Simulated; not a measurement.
# A CdBr2/CdCl2 heterostructure: alignment and tunnelling, part 3 of 4

Wanted: offsets, T(E) and decay with thickness for CdBr2/CdCl2. The lead is CdBr2 1T layers and the layer set into it CdCl2 1T layers, on a common net of side 3.86 Å (-3.5 % and +0.0 % against typed lattice constants near PBE's). Layer spacings come from each crystal relaxed along the normal on that net, and the joins take the mean spacing. The first steps treat the bulk crystals alone.

PBE+D3(BJ) DFT, plane waves, PAW files (the session's first sound run).

So far, slowest decay in the lead, at its filling level (Å⁻¹): step 6 (T(E) of the stack, stack CdBr2 12 / CdCl2 3, barrier …) 0.232.

The structure was built from a prototype and need not be the compound's stable phase.

**7. T(E) of the stack, stack CdBr2 12 / CdCl2 6, barrier thickness 11.79 Å**

Level of this step: PBE DFT, plane waves, PAW files; ballistic transmission by layer matching, the first crystal as both leads.

System of this step: CdBr2 (12) / CdCl2 (6). The cell holds 18 atoms: 8 Br, 6 Cd and 4 Cl. Its edges and angles: a = 3.860 Å, b = 3.860 Å, c = 37.562 Å, α = 90.0°, β = 90.0°, γ = 120.0°. Regions: 0: CdBr2, 12 atoms (8 Br and 4 Cd); 1: CdCl2, 6 atoms (4 Cl and 2 Cd). The structure's axis is c.

A thicker layer on the same net, with the same lead.

Input file input.yaml:

```yaml
crystal:
  lattice:
    - [3.86, 0.0, 0.0]
    - [-1.93, 3.3428580586, 0.0]
    - [0.0, 0.0, 37.5620318964]
  atoms:
    - { symbol: Br, position: [0.3333333333, 0.6666666667, 0.0] }
    - { symbol: Cd, position: [0.0, 0.0, 0.043793627] }
    - { symbol: Br, position: [0.6666666667, 0.3333333333, 0.0875872541] }
    - { symbol: Br, position: [0.3333333333, 0.6666666667, 0.1722719584] }
    - { symbol: Cd, position: [0.0, 0.0, 0.2160655854] }
    - { symbol: Br, position: [0.6666666667, 0.3333333333, 0.2598592125] }
    - { symbol: Br, position: [0.3333333333, 0.6666666667, 0.3445439168] }
    - { symbol: Cd, position: [0.0, 0.0, 0.3883375438] }
    - { symbol: Br, position: [0.6666666667, 0.3333333333, 0.4321311709] }
    - { symbol: Br, position: [0.3333333333, 0.6666666667, 0.5168158752] }
    - { symbol: Cd, position: [0.0, 0.0, 0.5606095022] }
    - { symbol: Br, position: [0.6666666667, 0.3333333333, 0.6044031293] }
    - { symbol: Cl, position: [0.3333333333, 0.6666666667, 0.6861297446] }
    - { symbol: Cd, position: [0.0, 0.0, 0.724473523] }
    - { symbol: Cl, position: [0.6666666667, 0.3333333333, 0.7628173015] }
    - { symbol: Cl, position: [0.3333333333, 0.6666666667, 0.8415858278] }
    - { symbol: Cd, position: [0.0, 0.0, 0.8799296062] }
    - { symbol: Cl, position: [0.6666666667, 0.3333333333, 0.9182733847] }
kpoints:
  mp_grid: { grid: [8, 8, 1] }
scf:
  occupations: { method: fixed }
  max_iter: 120
hamiltonian:
  xc: pbe
output:
  eigenvalues: true
  transmission:
    leads: [[4, 7]]
    kpoints: [[0.0, 0.0]]
    e_range: [-1.5, 4.8]
    de: 0.08
  write_potential: true
  write_density: true
  volumetric_format: npy
  elf: true
```

Launch:

```bash
> dft run input.yaml --threads 4 --pin off --max-ram 10240MiB --backend cpu --events-out ev --progress --plain --runs-dir out
```

Numbers of over 12 decimals in the logs are rounded to 6 here.

The program printed:

```text
[...]
Crystal: 18 atoms, lattice volume = 484.679 Å³
Basis set: ecut = 420 eV, 9533 PW (Γ)
Bands: 123, of which v1, the nominal top of the filled ones, is band 102 counted from 1 (101 counted from 0)
Symmetry: 12 space group operations
[...]
k-points: 10 of 64
[...]
SCF iter   1: F=—  HF=-76126.827753 eV  |F-HF|=—  |Δ(HF+E_count)|=         —  Δρ=5.19e-4  dr2=3.30e-3  ethr=1.77e-3  ⟨swp⟩=5.7  Hψ=4101  notcnv=0  defer=173
[...]
SCF iter   7: F=-76126.829142 eV  HF=-76126.829142 eV  |F-HF|=3.51e-9  |Δ(HF+E_count)|=   2.12e-8  Δρ=1.96e-6  dr2=2.39e-8  ethr=4.90e-11  ⟨swp⟩=18.4  Hψ=6319  notcnv=0
SCF 1 converged in 7 iterations: F = -76126.829142 eV  dr2 = 2.39e-8
[...]
transmission: 12 of 64 steps passed
transmission: 13 of 64 steps passed
[...]
transmission: 64 of 64 steps passed
SCF converged after 7 iterations
Free energy (F): -76126.829142 eV
[...]
Internal energy: -76126.829142 eV  (E = F + TS)
E sigma→0 (E₀):  -76126.829142 eV
Fermi energy:    4.757202 eV
[...]
--- Band table (eV; the first three rows and the last of 10) ---
  k-point 0: bands = [... 98 lower, 4.7303, 4.7303, 4.7572, 4.7572, 7.4226, 7.7871, 7.7980, 8.2855, ... 17 higher]
  k-point 1: bands = [... 98 lower, 4.6001, 4.6446, 4.6918, 4.7255, 7.9291, 8.2230, 8.3151, 8.5890, ... 17 higher]
  k-point 2: bands = [... 98 lower, 4.4861, 4.5455, 4.6095, 4.6558, 8.5410, 8.6745, 8.7857, 8.8925, ... 17 higher]
  k-point 9: bands = [... 98 lower, 4.1523, 4.1984, 4.2852, 4.3518, 8.7043, 8.8102, 8.8933, 9.0380, ... 17 higher]
--- Transmission ---
  basis      : 121 plane waves across, 64 finite elements along
  points     : 1, as listed
[...]
channels       : 0.000000e0 a spin
[...]
slowest decay  : 0.2328 /Å at (0.0000, 0.0000)
  junction   : crystal 0 to crystal 0, 11.35 to 42.44 Å
    transmission   : 0.000000e0 a spin
[...]
```

Wall time 12 s (4 threads of AMD EPYC 9R14 (Zen 4), shared host); peak memory 1.6 GiB.

Numbers from this step:

| Quantity | Value |
| --- | --- |
| free energy | -76126.8291 eV |
| Fermi energy | 4.757 eV |
| gap on the k-mesh | 2.665 eV |

One spin. The transmission, mean over the listed wavevectors by energy, zero at the highest filled level on the SCF mesh:

energy (eV), transmission, mean over the listed wavevectors and a bar:
```
  -1.5000      0.873 ##########################
  -1.2600      0.419 #############
  -1.0200      0.174 #####
  -0.7800      0.062 ##
  -0.4600      0.000 
  -0.2200      0.000 
   0.0200      0.000 
   0.2600      0.000 
   0.5000      0.000 
   0.7400      0.000 
   0.9800      0.000 
   1.2200      0.000 
   1.4600      0.000 
   1.7800      0.000 
   2.0200      0.000 
   2.2600      0.000 
   2.5000      0.000 
   2.7400      0.000 
   2.9800      0.935 ############################
   3.0600      1.000 ##############################
   3.2200      0.852 ##########################
   3.4600      0.476 ##############
   3.7800      0.158 #####
   4.0200      0.040 #
   4.2600      0.000 
   4.5000      0.000
```

Valence density in the ca plane at fractional y = 0.333, with atoms of Br and Cl within 0.2 Å of it. It is the smooth field of the valence electrons, not physical close to the nuclei.

Values in units of 1e-1 e/Å³, 6 rows by 16 columns, each cell a mean:
```
1.0 0.9 3.8 7.4 1.9 0.4 0.9 0.9 1.7 6.7 4.8 0.5 0.6 0.9 1.0 4.0
0.3 0.6 6.9 7.6 4.6 0.2 0.3 0.3 2.5 8.1 8.3 0.9 0.2 0.3 0.7 7.3
0.4 0.7 6.4 9.3 4.0 0.2 0.4 0.4 2.3 9.1 8.2 0.8 0.3 0.4 0.7 6.8
1.5 1.2 2.6 4.7 1.1 0.5 1.5 1.2 1.6 4.4 2.9 0.4 1.0 1.5 1.2 2.8
3.4 2.7 1.5 0.8 0.3 0.9 3.5 2.8 2.3 1.0 0.5 0.3 2.3 3.4 2.7 1.4
2.9 2.4 1.6 1.2 0.4 0.8 2.9 2.4 2.1 1.4 0.7 0.3 1.9 2.9 2.4 1.6
```
Columns run along c (16.0 Å, from fractional 0.00 to 0.43 of the cell), rows up along a (3.9 Å). Atoms in or near the plane, at fractional coordinates: Br at (0.09, 0.67), Br at (0.26, 0.67).

ELF in the ca plane at fractional y = 0.333, with atoms of Br and Cl within 0.2 Å of it. It is the smooth field of the valence electrons, not physical close to the nuclei.

Ten even steps from '0' (0.01) to '9' (0.89), each cell a mean:
```
25899972002332101378986200233210147898510134
58978996100000003799999500000000379999840001
79501897200000015896699720000001698669961000
79500798200000015895599720000001698569961000
59867996100000003799999600000000489999950000
26999973001331001479987200233100148998610024
12466630025663111125552002565311113554200367
11111000047875211100000014787411110000001588
11110000047875211100000015787411110000001588
12455520025764111124441003676311112443100367
```
Columns run along c (16.0 Å, from fractional 0.57 to 1.00 of the cell), rows up along a (3.9 Å). Atoms in or near the plane, at fractional coordinates: Br at (0.60, 0.67), Cl at (0.76, 0.67), Cl at (0.92, 0.67).

Electrostatic potential energy in the ca plane at fractional y = 0.333, with atoms of Br and Cl within 0.2 Å of it. With pseudopotentials it is smooth inside the atoms' cores, unlike the true potential.

Ten even steps from '0' (-46 eV) to '9' (11 eV), each cell a mean:
```
99878999999999999998899999999999998889999999
98411589999999999863369999999999986336999999
96000179999999999830027999999999972003899999
95000179999999999720027999999999972003899999
97300489999999999862258999999999985226999999
99877899999999999988889999999999998789999999
99999999999999988999999999999998899999999999
89999999999999888899999999999988889999999999
89999999999999888899999999999888889999999999
89999999999999988899999999999998899999999999
```
Columns run along c (16.0 Å, from fractional 0.57 to 1.00 of the cell; values clipped at the 3rd and 97th percentile), rows up along a (3.9 Å). Atoms in or near the plane, at fractional coordinates: Br at (0.60, 0.67), Cl at (0.76, 0.67), Cl at (0.92, 0.67).

At the listed wavevectors the lead's channels close after -0.06 eV and open again at +2.90 eV (grid energies). At +3.10 eV, 0.2 eV over the upper of these grid energies, the mean transmission is 0.98, and at -0.26 eV it is 0. In the worse lead the potential repeats within 7.2 meV, which the program lets pass.

**8. Transmission through the layer, stack CdBr2 12 / CdCl2 9, barrier thickness 17.63 Å**

System of this step: CdBr2 (12) / CdCl2 (9). The cell holds 21 atoms: 8 Br, 7 Cd and 6 Cl. Cell: a = 3.860 Å, b = 3.860 Å, c = 43.401 Å, α = 90.0°, β = 90.0°, γ = 120.0°. Regions: 0: CdBr2, 12 atoms (8 Br and 4 Cd); 1: CdCl2, 9 atoms (6 Cl and 3 Cd). The structure's axis is c.

A thicker layer on the same net, with the same lead.

Input file input.yaml:

```yaml
crystal:
  lattice:
    - [3.86, 0.0, 0.0]
    - [-1.93, 3.3428580586, 0.0]
    - [0.0, 0.0, 43.4012782526]
  atoms:
    - { symbol: Br, position: [0.3333333333, 0.6666666667, 0.0] }
    - { symbol: Cd, position: [0.0, 0.0, 0.0379015937] }
    - { symbol: Br, position: [0.6666666667, 0.3333333333, 0.0758031875] }
    - { symbol: Br, position: [0.3333333333, 0.6666666667, 0.1490943368] }
    - { symbol: Cd, position: [0.0, 0.0, 0.1869959305] }
    - { symbol: Br, position: [0.6666666667, 0.3333333333, 0.2248975242] }
    - { symbol: Br, position: [0.3333333333, 0.6666666667, 0.2981886735] }
    - { symbol: Cd, position: [0.0, 0.0, 0.3360902673] }
    - { symbol: Br, position: [0.6666666667, 0.3333333333, 0.373991861] }
    - { symbol: Br, position: [0.3333333333, 0.6666666667, 0.4472830103] }
    - { symbol: Cd, position: [0.0, 0.0, 0.485184604] }
    - { symbol: Br, position: [0.6666666667, 0.3333333333, 0.5230861978] }
    - { symbol: Cl, position: [0.3333333333, 0.6666666667, 0.593817242] }
    - { symbol: Cd, position: [0.0, 0.0, 0.6270022146] }
    - { symbol: Cl, position: [0.6666666667, 0.3333333333, 0.6601871872] }
    - { symbol: Cl, position: [0.3333333333, 0.6666666667, 0.7283581263] }
    - { symbol: Cd, position: [0.0, 0.0, 0.7615430989] }
    - { symbol: Cl, position: [0.6666666667, 0.3333333333, 0.7947280715] }
    - { symbol: Cl, position: [0.3333333333, 0.6666666667, 0.8628990106] }
    - { symbol: Cd, position: [0.0, 0.0, 0.8960839832] }
    - { symbol: Cl, position: [0.6666666667, 0.3333333333, 0.9292689558] }
kpoints:
  mp_grid: { grid: [8, 8, 1] }
scf:
  occupations: { method: fixed }
  max_iter: 120
hamiltonian:
  xc: pbe
output:
  eigenvalues: true
  dos: { projected: true, e_range: [-5, 7], de: 0.05 }
  transmission:
    leads: [[4, 7]]
    kpoints: [[0.0, 0.0]]
    e_range: [-1.5, 4.8]
    de: 0.08
  write_potential: true
  write_density: true
  volumetric_format: npy
checkpoint:
  write: b9.run
  compress: false
  write_wavefunctions: false
```

The program printed:

```text
[...]
Crystal: 21 atoms, lattice volume = 560.025 Å³
Basis set: ecut = 420 eV, 11005 PW (Γ)
Bands: 143, of which v1, the nominal top of the filled ones, is band 119 counted from 1 (118 counted from 0)
Symmetry: 12 space group operations
[...]
k-points: 10 of 64
[...]
k-point 9: bands = [... 115 lower, 4.1422, 4.1889, 4.2807, 4.3461, 8.6996, 8.7981, 8.8856, 8.9864, ... 20 higher]
--- Transmission ---
  basis      : 121 plane waves across, 74 finite elements along
  points     : 1, as listed
[...]
channels       : 0.000000e0 a spin
[...]
slowest decay  : 0.2328 /Å at (0.0000, 0.0000)
  junction   : crystal 0 to crystal 0, 11.35 to 48.28 Å
    transmission   : 0.000000e0 a spin
[...]
[key lines of the parts left out:]
SCF converged after 7 iterations
Free energy (F): -86543.554724 eV
Fermi energy:    4.751139 eV
```

It took 15 s on 4 threads; peak memory 1.9 GiB; 51 s of CPU time.

One spin. The transmission, mean over the listed wavevectors by energy, zero at the highest filled level on the SCF mesh:

| energy (eV) | transmission, mean over the listed wavevectors |
| --- | --- |
| -1.50 | 0.658 |
| -1.34 | 0.990 |
| -1.18 | 0.280 |
| -1.02 | 0.0573 |
| -0.86 | 0.0152 |
| -0.62 | 0.00161 |
| -0.46 | 7.2e-9 |
| -0.30 | 0 |
| -0.14 | 0 |
| 0.02 | 0 |
| 0.18 | 0 |
| 0.34 | 0 |
| 0.50 | 0 |
| 0.66 | 0 |
| 0.90 | 0 |
| 1.06 | 0 |
| 1.22 | 0 |
| 1.38 | 0 |
| 1.54 | 0 |
| 1.70 | 0 |
| 1.86 | 0 |
| 2.02 | 0 |
| 2.18 | 0 |
| 2.34 | 0 |
| 2.58 | 0 |
| 2.74 | 0 |
| 2.90 | 0.677 |
| 3.06 | 0.643 |
| 3.22 | 0.849 |
| 3.30 | 0.989 |
| 3.38 | 0.906 |
| 3.54 | 0.281 |
| 3.70 | 0.0703 |
| 3.86 | 0.0198 |
| 4.10 | 0.00126 |
| 4.26 | 0 |
| 4.42 | 0 |
| 4.58 | 0 |
| 4.74 | 0 |

At the listed wavevectors the lead's channels close after -0.06 eV and open again at +2.90 eV (grid energies). At +3.10 eV, 0.2 eV over the upper of these grid energies, the mean transmission is 0.68, and at -0.26 eV it is 0. In the worse lead the potential repeats within 7.2 meV, which the program lets pass.

**9. Comparing the runs**

Times are for 4 threads of AMD EPYC 9R14 (Zen 4), shared host. The series side by side:

| no. | barrier thickness (Å) | potential step in the lower lead (meV) | time | memory (GiB) |
| --- | --- | --- | --- | --- |
| 1 | 5.95 | 7.2 | 8.9 s | 1.2 |
| 2 | 11.79 | 7.2 | 12 s | 1.6 |
| 3 | 17.63 | 7.2 | 15 s | 1.9 |

The runs together. Table of transmission, mean over the listed wavevectors by energy, zero at the highest filled level on the SCF mesh:

| energy (eV) | 5.95 | 11.79 | 17.63 |
| --- | --- | --- | --- |
| -1.50 | 0.561 | 0.873 | 0.658 |
| -1.26 | 0.575 | 0.419 | 0.638 |
| -1.10 | 0.549 | 0.235 | 0.122 |
| -0.86 | 0.454 | 0.0905 | 0.0152 |
| -0.62 | 0.210 | 0.0188 | 0.00161 |
| -0.46 | 0.00795 | 7.6e-6 | 7.2e-9 |
| -0.22 | 0 | 0 | 0 |
| 0.02 | 0 | 0 | 0 |
| 0.26 | 0 | 0 | 0 |
| 0.42 | 0 | 0 | 0 |
| 0.66 | 0 | 0 | 0 |
| 0.90 | 0 | 0 | 0 |
| 1.06 | 0 | 0 | 0 |
| 1.30 | 0 | 0 | 0 |
| 1.54 | 0 | 0 | 0 |
| 1.70 | 0 | 0 | 0 |
| 1.94 | 0 | 0 | 0 |
| 2.18 | 0 | 0 | 0 |
| 2.34 | 0 | 0 | 0 |
| 2.58 | 0 | 0 | 0 |
| 2.82 | 0 | 0 | 0 |
| 2.98 | 0.580 | 0.935 | 0.630 |
| 3.22 | 0.688 | 0.852 | 0.849 |
| 3.30 | 0.691 | 0.725 | 0.989 |
| 3.46 | 0.675 | 0.476 | 0.562 |
| 3.70 | 0.601 | 0.215 | 0.0703 |
| 3.86 | 0.501 | 0.111 | 0.0198 |
| 4.10 | 0.134 | 0.0126 | 0.00126 |
| 4.34 | 0 | 0 | 0 |
| 4.50 | 0 | 0 | 0 |
| 4.74 | 0 | 0 | 0 |

**10. Aligning the bands**

This step: Band offsets by the line-up of averaged potentials, PBE DFT, plane waves, PAW files.

The middles of both crystals in the thickest stack are taken as bulk-like. The averaged potential there ties each bulk run's band edges to one scale.

Input file align.yaml:

```yaml
offset:
  left: { bulk: { run: CdBr2.run }, window: [6.973, 15.564], period: 6.4709 }
  right:
    bulk: { run: CdCl2.run }
    window: [30.189, 36.065]
    period: 5.8392
  interface: { run: b9.run, axis: 3 }
```

Launch:

```bash
> dft align-bands align.yaml -- --threads 4 --pin off
```

The program printed:

```text
valence offset -1.002 eV, conduction offset -0.281 eV (right less left)
  left: levels by pbe on the potential of pbe; from 6.97 to 15.56 Å its average varies by 0.0000 eV and climbs by +0.0000; the bulk's density to 0.00 %
  right: levels by pbe on the potential of pbe; from 30.19 to 36.06 Å its average varies by 0.0001 eV and climbs by -0.0000; the bulk's density to 0.00 %
  line-up +0.8794 eV
```

The job ended after 5.3 s (4 threads).

Numbers from this step:

| Quantity | Value |
| --- | --- |
| valence-band offset | -1.002 eV |
| conduction-band offset | -0.2812 eV |
| line-up of the mean potentials | 0.8794 eV |
| climb of the potential across the left window | 5.03e-6 eV |
| climb of the potential across the right window | -2.42e-5 eV |

The valence offset is -1.00 eV. Inside the windows the averaged potential varies by 1.0e-4 eV at most, within the program's limit of 0.03 eV. By hand: the valence edge lies +1.082 eV from the mean potential in the first crystal and -0.799 eV in the second, and the means differ by +0.879 eV across the join, so the offset is (-0.799) − (+1.082) + (+0.879) = -1.002 eV.

**11. The alignment as a diagram**

This step: Band alignment, PBE DFT, plane waves, PAW files.

No new run: the edges on one scale.

Band alignment, in eV, zero at the valence edge of the left side:

|  | conduction bottom | valence top |
| --- | --- | --- |
| CdBr2 (PBE) | 2.82 | 0.00 |
| CdCl2 (PBE) | 2.53 | -1.00 |

(Part 3 of 4 ends here.)

[Logs are printed without paths, hosts, clocks, repeated set-up lines and the standing remarks that a program may print on its own settings, such as how far it seeks lower states.]

[Hosts, paths, dates, database ids (printed as entryN), source tags and the programs' standing remarks are cut or masked in the printed files.]
